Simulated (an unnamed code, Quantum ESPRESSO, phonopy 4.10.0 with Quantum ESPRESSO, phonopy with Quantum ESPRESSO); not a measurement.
# TlPbF3 (Pm-3m): converging finite-displacement phonons

Aim: how the phonons of TlPbF3 (Pm-3m) from displaced cells move with one setting.

Main program and level: Quantum ESPRESSO 7.5; DFT LDA, scalar-relativistic, plane waves, PseudoDojo norm-conserving pseudopotentials (first level).

Report form: the programs' logs are mostly left out.

The structure was built from a prototype and need not be the compound's stable phase.

### Step 1. Set-up

It takes space group Pm-3m (No. 221, cubic). Conventional cell: a = 4.939 Å, b = 4.939 Å, c = 4.939 Å, α = 90.00°, β = 90.00°, γ = 90.00°. Tl has 12 F at 3.49 Å nearest. Nearest to Pb lie 6 F at 2.47 Å. Nearest to F lie 2 Pb at 2.47 Å. Farther neighbours and most contacts between anions are not listed.

### Step 2. A probe with smearing

A cheap run with smearing and empty bands tells whether the crystal has a gap, which sets the smearing width and the k meshes later on.

This step: DFT LDA, scalar-relativistic, plane waves, PAW; PAW set soft_1 (unnamed code).

File input.yaml:

```yaml
crystal:
  lattice:
    - [4.9392, 0.0, 0.0]
    - [0.0, 4.9392, 0.0]
    - [0.0, 0.0, 4.9392]
  atoms:
    - { symbol: Tl, position: [0.0, 0.0, 0.0] }
    - { symbol: Pb, position: [0.5, 0.5, 0.5] }
    - { symbol: F, position: [0.5, 0.5, 0.0] }
    - { symbol: F, position: [0.5, 0.0, 0.5] }
    - { symbol: F, position: [0.0, 0.5, 0.5] }
kpoints:
  mp_grid: { grid: [4, 4, 4] }
hamiltonian:
  xc: lda
  pseudopotentials: { kind: paw, paw: { folder: soft_1 }, xc_functional: pbe }
scf:
  occupations: { method: gaussian, width: 0.1 }
output:
  forces: true
  stress: true
  eigenvalues: true
```

On the command line:

```
$ dft run input.yaml --threads 4 --pin off --max-ram 9216MiB --backend cpu --events-out ev --progress --plain --runs-dir out
```

The job ended after 1.7 s (4 threads of Intel Xeon at 2.50GHz (Skylake/Cascade Lake), shared host; peak memory 0.41 GiB; 5.2 s of CPU time).

Worked out from the results:

```yaml
pressure: -5.962 GPa
gap_on_the_k_mesh: 1.987 eV
volume_per_atom: 24.10 Å³
```

A gap of 2.0 eV opens on this mesh, so the crystal is taken as an insulator; the start stands at -6.0 GPa.

### Step 3. The level's own cell, Quantum ESPRESSO LDA

A level has its own equilibrium cell, which is sought here. Plane waves with PseudoDojo NC potentials: the basis doesn't move with the atoms and converges with the cutoff.

This step: DFT LDA, scalar-relativistic, plane waves, PseudoDojo norm-conserving pseudopotentials (Quantum ESPRESSO 7.5).

File relax.py:

```python
import os
import numpy as np
from ase.io import read, write
from ase.calculators.espresso import Espresso, EspressoProfile
from ase.constraints import FixSymmetry
from ase.optimize import BFGS
from ase.filters import FrechetCellFilter

def calculator(label):
    return Espresso(profile=EspressoProfile(command='mpirun -n 4 pw.x -nk 4', pseudo_dir=os.path.abspath('pseudo')), directory=label,
                    pseudopotentials={'Tl': 'Tl.upf', 'Pb': 'Pb.upf', 'F': 'F.upf'}, kpts=(6, 6, 6),
                    input_data=dict(ecutwfc=88.0, ecutrho=352.0, occupations='smearing', smearing='gaussian', degauss=0.002, conv_thr=1e-10,
                                    mixing_beta=0.7, electron_maxstep=200, tprnfor=True, tstress=True))

atoms = read('POSCAR')
atoms.set_constraint(FixSymmetry(atoms, symprec=1e-3))
atoms.calc = calculator('relax')
opt = BFGS(FrechetCellFilter(atoms), trajectory='relax.traj')
if not opt.run(fmax=0.002, steps=80):
    raise RuntimeError('relaxation not converged')
print('cell', atoms.cell.cellpar().round(4), 'volume per atom', round(atoms.get_volume() / len(atoms), 4))
```

File POSCAR:

```
Tl Pb F 
 1.0000000000000000
     4.9391999999999996    0.0000000000000000    0.0000000000000000
     0.0000000000000000    4.9391999999999996    0.0000000000000000
     0.0000000000000000    0.0000000000000000    4.9391999999999996
 Tl  Pb  F  
   1   1   3
Direct
  0.0000000000000000  0.0000000000000000  0.0000000000000000
  0.5000000000000000  0.5000000000000000  0.5000000000000000
  0.5000000000000000  0.5000000000000000  0.0000000000000000
  0.5000000000000000  0.0000000000000000  0.5000000000000000
  0.0000000000000000  0.5000000000000000  0.5000000000000000
```

On the command line:

```
$ python relax.py
```

The steps of the relaxation:

```
step  energy less that of the first step (eV)  volume (Å³)
   1                                   0.0000       120.50
   2                                  -0.0342       119.57
   3                                  -0.3766       106.05
   4                                  -0.3970       101.38
   5                                  -0.3984       102.32
   6                                  -0.3984       102.27
```

```
conventional cell, symmetrised  before  after   change
                         a (Å)   4.939  4.676   -5.3 %
                         b (Å)   4.939  4.676   -5.3 %
                         c (Å)   4.939  4.676   -5.3 %
              volume (Å³/atom)   24.10  20.45  -15.1 %
```

Final coordinates:

```xyz
5
Lattice="4.6765 0.0000 0.0000 0.0000 4.6765 0.0000 0.0000 0.0000 4.6765" Properties=species:S:1:pos:R:3 pbc="T T T"
Tl    0.0000    0.0000    0.0000
Pb    2.3382    2.3382    2.3382
F     2.3382    2.3382    0.0000
F     2.3382    0.0000    2.3382
F     0.0000    2.3382    2.3382
```

Worked out from the results:

- volume per atom: 20.45 Å³

The cutoff is raised for this step, since the stress converges more slowly than the forces and a low one would shrink the cell.

### Step 4. Displaced cells, shift 0.02 Å

At the zone centre all cells move alike, so single atoms of the unit cell are moved, by 0.02 Å along the few directions that symmetry leaves unlike.

File forces.py:

```python
import os
import numpy as np
from ase.io import read, write
from ase.calculators.espresso import Espresso, EspressoProfile
from glob import glob

def calculator(label):
    return Espresso(profile=EspressoProfile(command='mpirun -n 4 pw.x -nk 4', pseudo_dir=os.path.abspath('pseudo')), directory=label,
                    pseudopotentials={'Tl': 'Tl.upf', 'Pb': 'Pb.upf', 'F': 'F.upf'}, kpts=(6, 6, 6),
                    input_data=dict(ecutwfc=68.0, ecutrho=272.0, occupations='smearing', smearing='gaussian', degauss=0.002, conv_thr=1e-10,
                                    mixing_beta=0.7, electron_maxstep=200, tprnfor=True, tstress=False))

forces = []
for name in sorted(glob('POSCAR-*')):
    atoms = read(name, format='vasp')
    atoms.calc = calculator(name.replace('POSCAR', 'disp'))
    forces.append(atoms.get_forces())
    print(name, 'energy', round(atoms.get_potential_energy(), 6), 'eV  largest force', round(float(abs(forces[-1]).max()), 5), 'eV/A', flush=True)
np.save('forces.npy', np.array(forces))
```

File POSCAR:

```
Tl Pb F 
 1.0000000000000000
     4.6764811999999978    0.0000000000000000    0.0000000000000000
     0.0000000000000000    4.6764811999999978    0.0000000000000000
     0.0000000000000000    0.0000000000000000    4.6764811999999978
 Tl  Pb  F  
   1   1   3
Direct
  0.0000000000000000  0.0000000000000000  0.0000000000000000
  0.5000000000000000  0.5000000000000000  0.5000000000000000
  0.5000000000000000  0.5000000000000000  0.0000000000000000
  0.5000000000000000  0.0000000000000000  0.5000000000000000
  0.0000000000000000  0.5000000000000000  0.5000000000000000
```

File displace.py:

```python
import phonopy
from phonopy.interface.calculator import read_crystal_structure, write_supercells_with_displacements

cell, info = read_crystal_structure('POSCAR', interface_mode='vasp')
ph = phonopy.Phonopy(cell, supercell_matrix=[1, 1, 1], primitive_matrix='P')
ph.generate_displacements(distance=0.02)
write_supercells_with_displacements('vasp', ph.supercell, ph.supercells_with_displacements)
ph.save('phonopy_disp.yaml')
print(len(ph.supercells_with_displacements), 'displaced supercells of', len(ph.supercell), 'atoms')
```

On the command line:

```
$ python displace.py
$ python forces.py
```

The largest force components lie between 0.016 and 0.12 eV/Å.

### Step 5. From forces to phonons, shift 0.02 Å

Forces over shifts give the constants, symmetry fills in the rest, and the drift of the forces is removed so that the acoustic modes vanish at Γ.

File phonons.py:

```python
import numpy as np
import phonopy

ph = phonopy.load('phonopy_disp.yaml', produce_fc=False, is_nac=False)
f = np.load('forces.npy')
ph.forces = f - f.mean(axis=1, keepdims=True)
ph.produce_force_constants()
ph.symmetrize_force_constants()
ph.run_qpoints([[0, 0, 0]])
print('THz', np.round(ph.qpoints.frequencies[0], 3))
ph.set_irreps([0, 0, 0], degeneracy_tolerance=0.05)
ph.show_irreps()
```

On the command line:

```
$ python phonons.py
```

Worked out from the results:

```
highest optical zone-centre mode (no LO-TO term) : 253.2 cm⁻¹
lowest optical zone-centre mode                  : -128.1 cm⁻¹
```

No LO-TO term; unit eigenvectors of the mass-weighted matrix. The modes at Γ (shares of kinetic energy by element, %) (negative means imaginary):

```
mode  frequency (cm⁻¹)  symmetry  Tl %  Pb %  F %
   1            -128.1       T1u     7     1   92
   2            -128.1       T1u     7     1   92
   3            -128.1       T1u     7     1   92
   4            -100.0       T2u     0     0  100
   5            -100.0       T2u     0     0  100
   6            -100.0       T2u     0     0  100
   7               0.0       T1u    44    44   12
   8               0.0       T1u    44    44   12
   9               0.0       T1u    44    44   12
  10              28.5       T1u    50    43    8
  11              28.5       T1u    50    43    8
  12              28.5       T1u    50    43    8
  13             253.2       T1u     0    12   88
  14             253.2       T1u     0    12   88
  15             253.2       T1u     0    12   88
```

Displacements in mode 2 (-128.1 cm⁻¹), the largest set to 1:
```
Tl1  0.00  0.08 -0.12
Pb2  0.00  0.03 -0.04
F3   0.00 -0.66 -0.25
F4   0.00  0.16  1.00
F5   0.00 -0.66  1.00
```

Displacements in mode 13 (253.2 cm⁻¹), the largest set to 1:
```
Tl1  0.00  0.00  0.00
Pb2  0.00 -0.01 -0.11
F3   0.00  0.01  1.00
F4   0.00  0.07  0.10
F5   0.00  0.01  0.10
```

The lowest optical mode at Γ is imaginary, 128i cm⁻¹.

### Step 6. Displaced cells, shift 0.001 Å

A small shift can drown in the noise of the forces and a large one picks up anharmonic terms, so the shift is scanned.

forces.py is that of step 4.

POSCAR is that of step 4.

displace.py: that of step 4 with these lines changed.

```diff
@@ -5,3 +5,3 @@
 ph = phonopy.Phonopy(cell, supercell_matrix=[1, 1, 1], primitive_matrix='P')
-ph.generate_displacements(distance=0.02)
+ph.generate_displacements(distance=0.001)
 write_supercells_with_displacements('vasp', ph.supercell, ph.supercells_with_displacements)
```

On the command line:

```
$ python displace.py
$ python forces.py
```

The largest force components lie between 8.2e-4 and 0.0060 eV/Å; forces this small want a tight SCF.

### Step 7. Force constants by phonopy, shift 0.001 Å

phonons.py is that of step 5.

On the command line:

```
$ python phonons.py
```

The highest optical mode goes from 253.2 cm⁻¹ in the first run to 252.3 cm⁻¹ in the same cell.

### Step 8. Side by side: Quantum ESPRESSO LDA PseudoDojo 68 (own cell), shift 0.02 A and Quantum ESPRESSO LDA PseudoDojo 68, shift 0.001 A

Modes are matched by rank at each shared wavevector, so modes of unlike symmetry can be paired where their order differs.

Numbers from this step:

```yaml
root_mean_square_difference: 1 cm⁻¹
largest_difference: 1.32 cm⁻¹
```

Mode numbers are those of the first run; the acoustic modes at Γ are left out. Frequencies side by side, by row:

```
q (reciprocal lattice)  mode  Quantum ESPRESSO LDA PseudoDojo 68 (own cell), shift 0.02 A (cm⁻¹)  Quantum ESPRESSO LDA PseudoDojo 68, shift 0.001 A (cm⁻¹)
                 0 0 0     1                                                              -128.1                                                    -126.7
                 0 0 0     2                                                              -128.1                                                    -126.7
                 0 0 0     3                                                              -128.1                                                    -126.7
                 0 0 0     4                                                              -99.96                                                    -99.88
                 0 0 0     5                                                              -99.96                                                    -99.88
                 0 0 0     6                                                              -99.96                                                    -99.88
                 0 0 0    10                                                               28.51                                                     27.26
                 0 0 0    11                                                               28.51                                                     27.26
                 0 0 0    12                                                               28.51                                                     27.26
                 0 0 0    13                                                               253.2                                                     252.3
                 0 0 0    14                                                               253.2                                                     252.3
                 0 0 0    15                                                               253.2                                                     252.3
```

The largest difference on the solved modes is 1.32 cm⁻¹, 0.52 % of the first level's highest frequency.

### Step 9. Displaced cells, shift 0.005 Å

forces.py is that of step 6.

POSCAR is that of step 6.

displace.py: that of step 6 with these lines changed.

```diff
@@ -5,3 +5,3 @@
 ph = phonopy.Phonopy(cell, supercell_matrix=[1, 1, 1], primitive_matrix='P')
-ph.generate_displacements(distance=0.001)
+ph.generate_displacements(distance=0.005)
 write_supercells_with_displacements('vasp', ph.supercell, ph.supercells_with_displacements)
```

On the command line:

```
$ python displace.py
$ python forces.py
```

The largest force components lie between 0.0040 and 0.030 eV/Å; forces this small want a tight SCF.

### Step 10. From forces to phonons, shift 0.005 Å

phonons.py is that of step 7.

On the command line:

```
$ python phonons.py
```

The highest optical mode goes from 253.2 cm⁻¹ in the first run to 252.8 cm⁻¹ in the same cell.

### Step 11. The two compared: Quantum ESPRESSO LDA PseudoDojo 68 (own cell), shift 0.02 A and Quantum ESPRESSO LDA PseudoDojo 68, shift 0.005 A

Modes are paired by rank here, not by symmetry.

Worked out from the results:

| Quantity | Value |
| --- | --- |
| root-mean-square difference | 0.22 cm⁻¹ |
| largest difference | 0.39 cm⁻¹ |

Mode numbers are those of the first run; the acoustic modes at Γ are left out. Frequencies side by side, by row:

```
q (reciprocal lattice)  mode  Quantum ESPRESSO LDA PseudoDojo 68 (own cell), shift 0.02 A (cm⁻¹)  Quantum ESPRESSO LDA PseudoDojo 68, shift 0.005 A (cm⁻¹)
                 0 0 0     1                                                              -128.1                                                    -127.9
                 0 0 0     2                                                              -128.1                                                    -127.9
                 0 0 0     3                                                              -128.1                                                    -127.9
                 0 0 0     4                                                              -99.96                                                    -99.93
                 0 0 0     5                                                              -99.96                                                    -99.93
                 0 0 0     6                                                              -99.96                                                    -99.93
                 0 0 0    10                                                               28.51                                                     28.57
                 0 0 0    11                                                               28.51                                                     28.57
                 0 0 0    12                                                               28.51                                                     28.57
                 0 0 0    13                                                               253.2                                                     252.8
                 0 0 0    14                                                               253.2                                                     252.8
                 0 0 0    15                                                               253.2                                                     252.8
```

The largest difference on the solved modes is 0.39 cm⁻¹, 0.15 % of the first level's highest frequency.

### Step 12. Forces on displaced atoms, shift 0.05 Å

forces.py is that of step 9.

POSCAR is that of step 9.

displace.py: that of step 9 with these lines changed.

```diff
@@ -5,3 +5,3 @@
 ph = phonopy.Phonopy(cell, supercell_matrix=[1, 1, 1], primitive_matrix='P')
-ph.generate_displacements(distance=0.005)
+ph.generate_displacements(distance=0.05)
 write_supercells_with_displacements('vasp', ph.supercell, ph.supercells_with_displacements)
```

On the command line:

```
$ python displace.py
$ python forces.py
```

The largest force components lie between 0.040 and 0.31 eV/Å.

### Step 13. Force constants by phonopy, shift 0.05 Å

phonons.py is that of step 10.

On the command line:

```
$ python phonons.py
```

The highest optical mode goes from 253.2 cm⁻¹ in the first run to 254.9 cm⁻¹ in the same cell.

### Step 14. The two compared: Quantum ESPRESSO LDA PseudoDojo 68 (own cell), shift 0.02 A and Quantum ESPRESSO LDA PseudoDojo 68, shift 0.05 A

Numbers from this step:

| Item | Value |
| --- | --- |
| root-mean-square difference | 0.87 cm⁻¹ |
| largest difference | 1.73 cm⁻¹ |

Mode numbers are those of the first run; the acoustic modes at Γ are left out. Frequencies side by side, by row:

```
q (reciprocal lattice)  mode  Quantum ESPRESSO LDA PseudoDojo 68 (own cell), shift 0.02 A (cm⁻¹)  Quantum ESPRESSO LDA PseudoDojo 68, shift 0.05 A (cm⁻¹)
                 0 0 0     1                                                              -128.1                                                   -128.1
                 0 0 0     2                                                              -128.1                                                   -128.1
                 0 0 0     3                                                              -128.1                                                   -128.1
                 0 0 0     4                                                              -99.96                                                   -100.1
                 0 0 0     5                                                              -99.96                                                   -100.1
                 0 0 0     6                                                              -99.96                                                   -100.1
                 0 0 0    10                                                               28.51                                                    28.38
                 0 0 0    11                                                               28.51                                                    28.38
                 0 0 0    12                                                               28.51                                                    28.38
                 0 0 0    13                                                               253.2                                                    254.9
                 0 0 0    14                                                               253.2                                                    254.9
                 0 0 0    15                                                               253.2                                                    254.9
```

The largest difference on the solved modes is 1.73 cm⁻¹, 0.68 % of the first level's highest frequency.

### Step 15. Displaced cells, shift 0.1 Å

forces.py is that of step 12.

POSCAR is that of step 12.

displace.py: that of step 12 with these lines changed.

```diff
@@ -5,3 +5,3 @@
 ph = phonopy.Phonopy(cell, supercell_matrix=[1, 1, 1], primitive_matrix='P')
-ph.generate_displacements(distance=0.05)
+ph.generate_displacements(distance=0.1)
 write_supercells_with_displacements('vasp', ph.supercell, ph.supercells_with_displacements)
```

On the command line:

```
$ python displace.py
$ python forces.py
```

The largest force components lie between 0.081 and 0.65 eV/Å.

### Step 16. Force constants by phonopy, shift 0.1 Å

phonons.py is that of step 13.

On the command line:

```
$ python phonons.py
```

The highest optical mode goes from 253 cm⁻¹ in the first run to 260 cm⁻¹ in the same cell.

(Part 1 of 2 ends here.)

[Host names and launcher messages were left out of these logs when they were recorded.]

[Logs are printed without paths, hosts, clocks, repeated set-up lines and the standing remarks that a program may print on its own settings, such as how far it seeks lower states.]

[Hosts, paths, dates, database ids (printed as entryN), source tags and the programs' standing remarks are cut or masked in the printed files.]
